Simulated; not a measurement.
# 1T-HfS2 under 1T-HgI2, AC: dipole of the cell against applied field, fitted and tested on a withheld row

System: 1T-HfS2 under 1T-HgI2, AC, 2 S, 1 Hf, 2 I and 1 Hg in the cell. Cell as run: a = 3.859, b = 3.859, c = 28.252 Å, angles 90.0, 90.0, 120.0°, 6 atoms. From the study “Stack of 1T-HfS2 under 1T-HgI2, shifted by two thirds of the diagonal in a perpendicular field”.

Method: plane-wave DFT, PBE-D3(BJ), built-in PAW; response to a field along the normal, atoms held. The program's warnings: xc potential rough in thin density. Semilocal functionals give gaps that are too small, and excitons are not included. Spin-orbit coupling is left out, which matters for the bands of elements this heavy.

Results; the value marked ? is withheld:

```csv
applied field (V/Å),dipole of the cell (e·Å)
-0.3,-0.2316
-0.1,?
0,0.0036
0.1,0.0831
0.5,0.4216
```

Q: Fit the rows given and predict the dipole of the cell at applied field = -0.1 V/Å.

**Law.** In a weak field the induced dipole is proportional to the field, so the points should lie on a straight line whose intercept is the permanent dipole. In symbols, p = c0 + c1 F, with dipole of the cell in e·Å.

**Fit.** Least squares on 4 rows: the means are 0.075 for F and 0.069175 for the value; the sums about the means are Sxx = 0.3275 and Sxy = 0.267838. So c1 = Sxy/Sxx = 0.817824 and c0 = 0.069175 − c1 × 0.075 = 0.0078382.

```csv
applied field (V/Å),computed,fit,computed − fit
-0.3,-0.2316,-0.23751,0.00591
0,0.0036,0.00784,-0.00424
0.1,0.0831,0.08962,-0.00652
0.5,0.4216,0.41675,0.00485
```

The slope, 0.818 e Å²/V, is the response of the cell; times 14.40 eV Å it is a polarisability volume α of 11.8 Å³. Over the cell's area of 12.9 Å², 4πα/A = 11.5 Å, which in a slab model is d (1 − 1/ε).

**Prediction.** At applied field = -0.1 V/Å the law predicts -0.07394 e·Å. The computed value is -0.0750 e·Å, 0.00106 below the prediction. The row lies between fitted rows, so this is an interpolation. The miss is smaller than the rms residual of the fit, 0.00545.

Measured cost of this study's runs, whether or not they are used above (PBE-D3(BJ), HfHgS2I2, 6 atoms, k-mesh 18×18×1, cutoff 420 eV), all on 4 threads of Arm Neoverse V2, shared host:

| run | runs | wall time |
| --- | --- | --- |
| SCF, bands and DOS | 2 | 43 to 46 s each |
| SCF and bands | 3 | 37 to 40 s each |

[Logs are printed without paths, hosts, clocks, repeated set-up lines and the standing remarks that a program may print on its own settings, such as how far it seeks lower states.]

[Hosts, paths, dates, database ids (printed as entryN), source tags and the programs' standing remarks are cut or masked in the printed files.]

[Maps of the electrostatic potential energy from the program leave out the sawtooth potential of an applied field or a dipole correction, so their vacuum need not be flat; planar profiles and work functions include it.]
